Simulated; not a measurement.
## 1T-ZrSSe bilayer, AA: gap against applied field, fitted and tested on a withheld row

System: 1T-ZrSSe bilayer, AA, 2 Se, 2 Zr and 2 S in the cell. Cell as run: a = 3.637, b = 3.637, c = 26.778 Å, angles 90.0, 90.0, 120.0°, 6 atoms. From the study “1T-ZrSSe bilayer (AA) in a perpendicular field”.

Method: plane-wave DFT, PBEsol-D3(BJ), built-in PAW; response to a field along the normal, atoms held. The program's warnings: xc potential rough in thin density. Semilocal functionals give gaps that are too small, and excitons are not included. The field series itself is without spin-orbit coupling.

The smaller of the gaps on the path and on the k-mesh, counted as 0 under 0.03 eV.

Results; the value marked ? is withheld:

```csv
applied field (V/Å),gap (eV)
-0.05,0.3080
0,0.3196
0.05,0.3243
0.1,0.3218
0.2,0.2990
0.3,?
```

What gap should the row at applied field = 0.3 V/Å hold? Fit a suitable law to the other rows.

**Law.** A field shifts band edges to first order where they sit on different layers and to second order through mixing, so the gap is fitted as a parabola in the field. In symbols, E_g = c0 + c1 F + c2 F², with gap in eV.

**Fit.** Least squares on 5 rows gives c0 = 0.319375, c1 = 0.158817 and c2 = -1.30583.

```csv
applied field (V/Å),computed,fit,computed − fit
-0.05,0.3080,0.30817,-0.00017
0,0.3196,0.31938,0.00022
0.05,0.3243,0.32405,0.00025
0.1,0.3218,0.32220,-0.00040
0.2,0.2990,0.29891,0.00009
```

The linear term is 0.159 eV per V/Å and the quadratic one -1.31 eV per (V/Å)².

**Prediction.** At applied field = 0.3 V/Å the law predicts 0.24950 eV. The computed value is 0.2618 eV, 0.01230 above the prediction (4.9 % of it). The row lies beyond the fitted rows, so this is an extrapolation. The miss is 50 times the rms residual of the fit, 0.00025.

So the prediction fails: the law follows the fitted rows but not this one.

Wall times in the study that this comes from, which may hold more runs than are used here (PBEsol-D3(BJ), ZrSeS, 6 atoms, k-mesh 12×12×1, cutoff 420 eV), all on 4 threads of Intel Xeon Platinum 8559C (Emerald Rapids), shared host:

| run | runs | wall time |
| --- | --- | --- |
| SCF, bands and DOS | 2 | 20 to 21 s each |
| SCF and bands | 4 | 7.8 to 8.6 s each |

[Logs are printed without paths, hosts, clocks, repeated set-up lines and the standing remarks that a program may print on its own settings, such as how far it seeks lower states.]

[Hosts, paths, dates, database ids (printed as entryN), source tags and the programs' standing remarks are cut or masked in the printed files.]

[Maps of the electrostatic potential energy from the program leave out the sawtooth potential of an applied field or a dipole correction, so their vacuum need not be flat; planar profiles and work functions include it.]
